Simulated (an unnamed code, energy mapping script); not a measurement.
# TiBr2 in the CdI2 structure: exchange couplings from total energies, part 2 of 2

Wanted: the magnetic order of TiBr2 in the CdI2 structure, its couplings and an estimate of its ordering temperature, by PBE+U (3 eV).

PBE with U = 3 eV on Ti d, ortho-atomic projectors; plane waves, U on orthogonalised atomic orbitals unless named otherwise, collinear spin, no spin–orbit coupling.

So far. Step 4 (Parallel start in cell A (6 atoms)): The run ends ferromagnetic.

### Step 5. Compensated +− start in cell A (6 atoms)

This order reverses 4 of the 6 neighbours at 3.92 Å and 0 of the 2 neighbours at 6.15 Å, counted for an average magnetic atom.

input.yaml reads:

```yaml
crystal:
  lattice:
    - [-3.920974148, 0.0, 0.0]
    - [0.0, 0.0, -6.148506263]
    - [0.0, -6.79132644, 0.0]
  atoms:
    - { symbol: Ti, position: [0.5, 0.0, 0.5], spin: 1.0 }
    - { symbol: Ti, position: [0.0, 0.0, 0.0], spin: -1.0 }
    - { symbol: Br, position: [0.500000001, 0.753848552, 0.166666666] }
    - { symbol: Br, position: [0.0, 0.753848552, 0.666666666] }
    - { symbol: Br, position: [0.0, 0.246151448, 0.333333334] }
    - { symbol: Br, position: [0.499999999, 0.246151448, 0.833333334] }
magnetization:
  spin_polarized: true
kpoints:
  mp_grid: { grid: [6, 4, 4] }
hamiltonian:
  xc: pbe
  hubbard:
    sites:
      - { species: Ti, l: d, u_eff: 3.0 }
      - { site: 0, l: d, u_eff: 3.0, starting_ns: [{ spin: up, occupation_matrix: ti1_major }, { spin: down, occupation_matrix: ti1_minor }] }
      - { site: 1, l: d, u_eff: 3.0, starting_ns: [{ spin: up, occupation_matrix: ti1_minor }, { spin: down, occupation_matrix: ti1_major }] }
    projectors: ortho-atomic
    occupation_matrices:
      ti1_major:
        matrix:
          - [0.048, 0.0, 0.0, 0.0, 0.0]
          - [0.0, 0.563, 0.0, 0.0, -0.417]
          - [0.0, 0.0, 0.563, -0.417, 0.0]
          - [0.0, 0.0, -0.417, 0.574, 0.0]
          - [0.0, -0.417, 0.0, 0.0, 0.574]
      ti1_minor:
        matrix:
          - [0.032, 0.0, 0.0, 0.0, 0.0]
          - [0.0, 0.09, 0.0, 0.0, 0.047]
          - [0.0, 0.0, 0.09, 0.047, 0.0]
          - [0.0, 0.0, 0.047, 0.066, 0.0]
          - [0.0, 0.047, 0.0, 0.0, 0.066]
scf:
  occupations: { method: fermi_dirac, width: 0.05 }
output:
  eigenvalues: true
  write_density: true
  write_potential: true
  elf: true
  volumetric_format: npy
```

On the command line:

```
dft run input.yaml --threads 4 --pin off --max-ram 8192MiB --backend cpu --events-out ev --progress --plain --runs-dir out
```

Numbers of over 12 decimals in the logs are rounded to 6 here.

The program printed:

```text
[...]
Crystal: 6 atoms, lattice volume = 163.726 Å³
Basis set: ecut = 420 eV, 3215 PW (Γ)
Bands: 33, of which v1, the nominal top of the filled ones, is band 26 counted from 1 (25 counted from 0)
Symmetry: 4 space group operations
[...]
k-points: 40 of 96
[...]
Starting moments: Σ|m| = 2 μB on 2 of 6 sites
Starting magnetic order: antiferromagnet; a translation exchanges its spin sublattices: spin-degenerate at every k-point
[...]
the translation (0.5, 0, 0.5) carries every atom to within crystal.symmetry.tolerance of an atom of its element with the starting moment reversed, but both spin channels are solved: the dense FFT box has an odd point count along it
SCF iter   1: F=—  HF=-16142.033407 eV  |F-HF|=—  |Δ(HF+E_count)|=         —  Δρ=6.77e-2 (↑6.77e-2 ↓6.77e-2)  dr2=4.86e1  dr2_m=1.78e0  M=-0.000 μB ∫|m|=4.319 μB  β_m=1.00  ethr=3.10e-3  ⟨swp⟩=7.9  Hψ=12547  notcnv=0
[...]
SCF iter  20: F=-16135.923681 eV  HF=-16135.923681 eV  |F-HF|=2.99e-8  |Δ(HF+E_count)|=   4.16e-7  Δρ=2.93e-6 (↑2.93e-6 ↓2.63e-6)  dr2=2.29e-8  dr2_m=5.10e-9  M=0.000 μB ∫|m|=4.087 μB  ethr=1.84e-10  ⟨swp⟩=1.9  Hψ=8376  notcnv=0
SCF 1 converged in 20 iterations: F = -16135.923681 eV  dr2 = 2.29e-8
[...]
SCF converged after 20 iterations
[...]
Magnetization: 0.0000 μB (26.0000 up, 26.0000 down)
Absolute magnetization: 4.0780 μB (∫|ρ↑−ρ↓|, with the PAW one-centre terms)
[...]
Per-site moments (μB) at R_I (Å): [(1.618905, 1.123277), (-1.618900, 1.123277), (0.00319847, 1.123277), (-0.00320089, 1.123277), (-0.00320089, 1.123277), (0.00319847, 1.123277)]
Free energy (F): -16135.923681 eV
[...]
Internal energy: -16135.923681 eV  (E = F + TS)
E sigma→0 (E₀):  -16135.923681 eV
Fermi energy:    6.657877 eV
[...]
--- Specified on-site occupations, and those of the state reported ---
  electrons in the specified blocks: 5.3320 specified, 5.3329 found
[...]
--- Band table (eV; the first three rows and the last of 80) ---
  k-point 0 ↑: bands = [... 22 lower, 3.5285, 3.8097, 4.7230, 5.0167, 7.9966, 8.5352, 8.8180, 8.9367, ... 3 higher]
  k-point 1 ↑: bands = [... 22 lower, 3.3604, 3.7278, 4.7812, 5.0802, 8.0732, 8.6369, 8.9450, 8.9566, ... 3 higher]
  k-point 2 ↑: bands = [... 22 lower, 3.3821, 3.4411, 4.8144, 5.1360, 8.1349, 8.6389, 8.9558, 8.9560, ... 3 higher]
  k-point 39 ↓: bands = [... 22 lower, 2.9351, 2.9375, 4.9060, 5.1566, 8.1384, 9.0024, 9.0334, 9.1570, ... 3 higher]
Occupation matrices written to <dir>
```

Elapsed: 16 s, on 4 threads of Arm Neoverse V2, shared host; peak memory 0.75 GiB; 62 s of CPU time.

Spin moment in the sphere by atom:

| atom | spin moment in the sphere (μB) |
| --- | --- |
| Ti1 | 1.62 |
| Ti2 | -1.62 |
| Br3 | 0.00 |
| Br4 | 0.00 |
| Br5 | 0.00 |
| Br6 | 0.00 |

The run ends antiferromagnetic, 18.17 meV a magnetic atom below the parallel order of its cell.

Spin density in the bc plane at fractional x = 0.000, with atoms of Ti and Br within 0.2 Å of it.

Values in e/Å³, 10 rows by 16 columns, each cell a mean:
```
-0.9 -0.5 -0.1  0.0  0.0  0.0  0.0  0.0  0.0  0.0  0.0  0.0  0.0  0.0 -0.1 -0.4
-0.1 -0.1 -0.1  0.0  0.0  0.0  0.0  0.0  0.0  0.0  0.0  0.0  0.0  0.0  0.0  0.0
 0.0  0.0  0.0  0.0  0.0  0.0  0.0  0.0  0.0  0.0  0.0  0.0  0.0  0.0  0.0  0.0
 0.0  0.0  0.0  0.0  0.0  0.0  0.0  0.0  0.0  0.0  0.0  0.0  0.0  0.0  0.0  0.0
 0.0  0.0  0.0  0.0  0.0  0.0  0.0  0.0  0.0  0.0  0.0  0.0  0.0  0.0  0.0  0.0
 0.0  0.0  0.0  0.0  0.0  0.0  0.0  0.0  0.0  0.0  0.0  0.0  0.0  0.0  0.0  0.0
 0.0  0.0  0.0  0.0  0.0  0.0  0.0  0.0  0.0  0.0  0.0  0.0  0.0  0.0  0.0  0.0
 0.0  0.0  0.0  0.0  0.0  0.0  0.0  0.0  0.0  0.0  0.0  0.0  0.0  0.0  0.0  0.0
-0.1  0.0  0.0  0.0  0.0  0.0  0.0  0.0  0.0  0.0  0.0  0.0  0.0  0.0 -0.2 -0.3
-1.1 -0.3  0.0  0.0  0.0  0.0  0.0  0.0  0.0  0.0  0.0  0.0  0.0  0.0 -0.1 -1.0
```
Columns run along b (6.1 Å), rows up along c (6.8 Å). Atoms in or near the plane, at fractional coordinates: Ti at (0.00, 0.00), Br at (0.75, 0.67), Br at (0.25, 0.33).

ELF in the bc plane at fractional x = 0.000, with atoms of Ti and Br within 0.2 Å of it. It is the smooth field of the valence electrons, not physical close to the nuclei.

Ten even steps from '_' (0.00) to '@' (0.89), each cell a mean:
```
--##--________________________++==
##%%--______________..--==--....--
::==::..__________::++##%%%%**::__
......____________++%%@@@@@@@@##--
::______________::##@@@@++==%%@@**
--______________--%%@@##____==@@##
::______________::%%@@%%....**@@##
..__..::--::..__..++@@@@%%%%@@%%++
..::++######++::__..**%%@@%%%%**::
::**%%@@@@@@@@**..__..==++++==::..
==%%@@**--##@@@@==________..____..
++%%%%..__::@@@@**..____________..
++%%%%--..==@@@@**..____________..
--##@@@@%%@@@@%%==______________..
..::**@@@@@@%%++..__________..::::
--....==****==::____________..==**
++++::__....________________..**%%
__++--________________________++--
```
Columns run along b (6.1 Å), rows up along c (6.8 Å). Atoms in or near the plane, at fractional coordinates: Ti at (0.00, 0.00), Br at (0.75, 0.67), Br at (0.25, 0.33).

### Step 6. Run 3 (parallel; cell B, 6 atoms)

The parallel order again, as the reference for this cell.

This run holds the same structure in another cell (b 6.149 → 3.921 Å, c 6.791 → 12.297 Å, γ 90.0 → 120.0°).

input.yaml reads:

```yaml
crystal:
  lattice:
    - [3.920974148, 0.0, 0.0]
    - [-1.960487074, 3.39566322, 0.0]
    - [0.0, 0.0, 12.297012526]
  atoms:
    - { symbol: Ti, position: [0.0, 0.0, 0.0], spin: 1.0 }
    - { symbol: Ti, position: [0.0, 0.0, 0.5], spin: 1.0 }
    - { symbol: Br, position: [0.333333333, 0.666666667, 0.123075724] }
    - { symbol: Br, position: [0.333333333, 0.666666667, 0.623075724] }
    - { symbol: Br, position: [0.666666667, 0.333333333, 0.376924276] }
    - { symbol: Br, position: [0.666666667, 0.333333333, 0.876924276] }
magnetization:
  spin_polarized: true
kpoints:
  mp_grid: { grid: [7, 7, 2] }
hamiltonian:
  xc: pbe
  hubbard:
    sites:
      - { species: Ti, l: d, u_eff: 3.0 }
      - { site: 0, l: d, u_eff: 3.0, starting_ns: [{ spin: up, occupation_matrix: ti1_major }, { spin: down, occupation_matrix: ti1_minor }] }
      - { site: 1, l: d, u_eff: 3.0, starting_ns: [{ spin: up, occupation_matrix: ti1_major }, { spin: down, occupation_matrix: ti1_minor }] }
    projectors: ortho-atomic
    occupation_matrices:
      ti1_major:
        matrix:
          - [0.048, 0.0, 0.0, 0.0, 0.0]
          - [0.0, 0.563, 0.0, 0.0, -0.417]
          - [0.0, 0.0, 0.563, -0.417, 0.0]
          - [0.0, 0.0, -0.417, 0.574, 0.0]
          - [0.0, -0.417, 0.0, 0.0, 0.574]
      ti1_minor:
        matrix:
          - [0.032, 0.0, 0.0, 0.0, 0.0]
          - [0.0, 0.09, 0.0, 0.0, 0.047]
          - [0.0, 0.0, 0.09, 0.047, 0.0]
          - [0.0, 0.0, 0.047, 0.066, 0.0]
          - [0.0, 0.047, 0.0, 0.0, 0.066]
scf:
  occupations: { method: fermi_dirac, width: 0.05 }
output:
  eigenvalues: true
```

The program printed:

```text
[...]
Crystal: 6 atoms, lattice volume = 163.726 Å³
Basis set: ecut = 420 eV, 3257 PW (Γ)
Bands: 33, of which v1, the nominal top of the filled ones, is band 26 counted from 1 (25 counted from 0)
Symmetry: 24 space group operations
[...]
k-points: 16 of 98
[...]
Starting moments: Σ|m| = 2 μB on 2 of 6 sites
[...]
k-point 0 ↑: bands = [... 22 lower, 3.5171, 3.8190, 4.5721, 4.5721, 4.5862, 4.5862, 7.9575, 7.9790, ... 3 higher]
  k-point 1 ↑: bands = [... 22 lower, 3.4571, 3.4571, 4.5791, 4.5791, 4.5791, 4.5791, 7.9681, 7.9681, ... 3 higher]
  k-point 2 ↑: bands = [... 22 lower, 3.2189, 3.6946, 4.7005, 4.7147, 4.8443, 4.8508, 8.1079, 8.1524, ... 3 higher]
  k-point 15 ↓: bands = [... 22 lower, 2.8497, 2.8497, 9.0040, 9.0040, 9.5717, 9.5717, 9.8775, 9.8775, ... 3 higher]
Occupation matrices written to <dir>
[key lines of the parts left out:]
SCF converged after 13 iterations
Magnetization: 4.0000 μB (28.0000 up, 24.0000 down)
Free energy (F): -16135.887349 eV
Fermi energy:    6.762293 eV
```

Run time: 3.6 s. Hardware: 4 threads; peak memory 0.55 GiB; 13 s of CPU time.

The run ends ferromagnetic. For each magnetic atom its energy differs from the parallel run of the first cell by -0.01 meV, an error that one common reference would have brought in.

### Step 7. Compensated +− start in cell B (6 atoms)

This order reverses 0 of the 6 neighbours at 3.92 Å and 2 of the 2 neighbours at 6.15 Å, counted for an average magnetic atom.

input.yaml: that of step 6 with these lines changed.

```diff
@@ -7,3 +7,3 @@
     - { symbol: Ti, position: [0.0, 0.0, 0.0], spin: 1.0 }
-    - { symbol: Ti, position: [0.0, 0.0, 0.5], spin: 1.0 }
+    - { symbol: Ti, position: [0.0, 0.0, 0.5], spin: -1.0 }
     - { symbol: Br, position: [0.333333333, 0.666666667, 0.123075724] }
@@ -22,3 +22,3 @@
       - { site: 0, l: d, u_eff: 3.0, starting_ns: [{ spin: up, occupation_matrix: ti1_major }, { spin: down, occupation_matrix: ti1_minor }] }
-      - { site: 1, l: d, u_eff: 3.0, starting_ns: [{ spin: up, occupation_matrix: ti1_major }, { spin: down, occupation_matrix: ti1_minor }] }
+      - { site: 1, l: d, u_eff: 3.0, starting_ns: [{ spin: up, occupation_matrix: ti1_minor }, { spin: down, occupation_matrix: ti1_major }] }
     projectors: ortho-atomic
```

The program printed:

```text
[...]
Crystal: 6 atoms, lattice volume = 163.726 Å³
Basis set: ecut = 420 eV, 3257 PW (Γ)
Bands: 33, of which v1, the nominal top of the filled ones, is band 26 counted from 1 (25 counted from 0)
Symmetry: 12 space group operations
[...]
k-points: 16 of 98
[...]
Starting moments: Σ|m| = 2 μB on 2 of 6 sites
[...]
k-point 0 ↑: bands = [... 22 lower, 3.5231, 3.8099, 4.5790, 4.5790, 7.9682, 8.6633, 8.8681, 9.0335, ... 3 higher]
  k-point 1 ↑: bands = [... 22 lower, 3.4674, 3.4674, 4.5790, 4.5790, 7.9681, 8.7392, 9.0427, 9.0427, ... 3 higher]
  k-point 2 ↑: bands = [... 22 lower, 3.3416, 3.6975, 4.7077, 4.8475, 8.1317, 8.7751, 8.8809, 9.0094, ... 3 higher]
  k-point 15 ↓: bands = [... 22 lower, 2.8061, 2.8078, 5.3236, 5.3556, 8.1641, 8.8716, 8.9872, 9.1437, ... 3 higher]
Occupation matrices written to <dir>
[key lines of the parts left out:]
SCF converged after 13 iterations
Magnetization: 0.0000 μB (26.0000 up, 26.0000 down)
Free energy (F): -16135.887219 eV
Fermi energy:    6.762228 eV
```

The job ended after 2.1 s (4 threads; peak memory 0.55 GiB; 7.8 s of CPU time).

The run ends antiferromagnetic, 0.07 meV a magnetic atom above the parallel order of its cell.

### Step 8. Mapping onto a Heisenberg model

Each energy difference is a sum of couplings weighted by the pairs that the order reverses. A few near shells are fitted to the differences by least squares. Energies are those extrapolated to zero occupation width, not the free energies F.

The orders side by side; each is measured from the parallel order in the same cell and on the same mesh:

| order | atoms | energy (meV a magnetic atom) | moments (μB) | moments kept as typed | opposed neighbours at 3.92, 6.15 Å |
| --- | --- | --- | --- | --- | --- |
| parallel in cell A | 6 | 0.00 | 1.64 | yes | 0, 0 |
| compensated +− in cell A | 6 | -18.17 | 1.62 | yes | 4, 0 |
| parallel in cell B | 6 | 0.00 | 1.64 | yes | 0, 0 |
| compensated +− in cell B | 6 | 0.07 | 1.64 | yes | 0, 2 |

Couplings from the energies, with E = −Σ J e·e over ordered pairs:

| pair | distance (Å) | neighbours | J (meV) |
| --- | --- | --- | --- |
| Ti–Ti | 3.92 | 6 | -2.27 |
| Ti–Ti | 6.15 | 2 | 0.0163 |

These orders cannot tell some unfitted shells from fitted ones: the value at 3.92 Å holds J(3.92) + J(6.79) + 2 J(7.29) and the value at 6.15 Å holds J(6.15) + 6 J(7.29); other unfitted shells add to the values wholly or in part. No temperature is drawn.

### Step 9. Outcome

```json
{
  "lowest order tried": "compensated +− in cell A",
  "largest fitted value (a combination of shells), Ti–Ti at 3.92 Å": "-2.27 meV"
}
```

In words: Of the orders tried, TiBr2 in the CdI2 structure prefers the order “compensated +− in cell A” under PBE+U (3 eV), with 4 of 6 neighbours at 3.92 Å and 0 of 2 neighbours at 6.15 Å opposed. Orders that were not tried, spirals among them, may lie lower. The largest fitted value is -2.3 meV, at 3.92 Å. It is a combination of shells that these orders cannot split, so neither its size nor its sign can be laid on that pair alone. The orders also reverse pairs at 6.79 and 7.29 Å, which are not fitted, so the fitted values hold their part too. No fitted order reverses the pairs at 7.84 Å, so their coupling is unknown and is set to zero in the model. 2 energy differences fix 2 couplings with none to spare, so the fit tests nothing. In the fitted orders moments change by up to 1.3 % against the parallel run of the same cell, so their size stays put. With a near shell that the orders cannot separate, no temperature is given. The cell was built from a prototype and relaxed; a distortion that needs a larger cell, or another structure that the compound may prefer, is not captured.

[Logs and program files are shortened in this print: banners, set-up blocks, solver, clock and traceback lines can be left out without a mark of their own.]

[Logs are printed without paths, hosts, clocks, repeated set-up lines and the standing remarks that a program may print on its own settings, such as how far it seeks lower states.]

[Hosts, paths, dates, database ids (printed as entryN), source tags and the programs' standing remarks are cut or masked in the printed files.]

[Where a cell is said to come from a database of computed structures, the database is the Materials Project.]
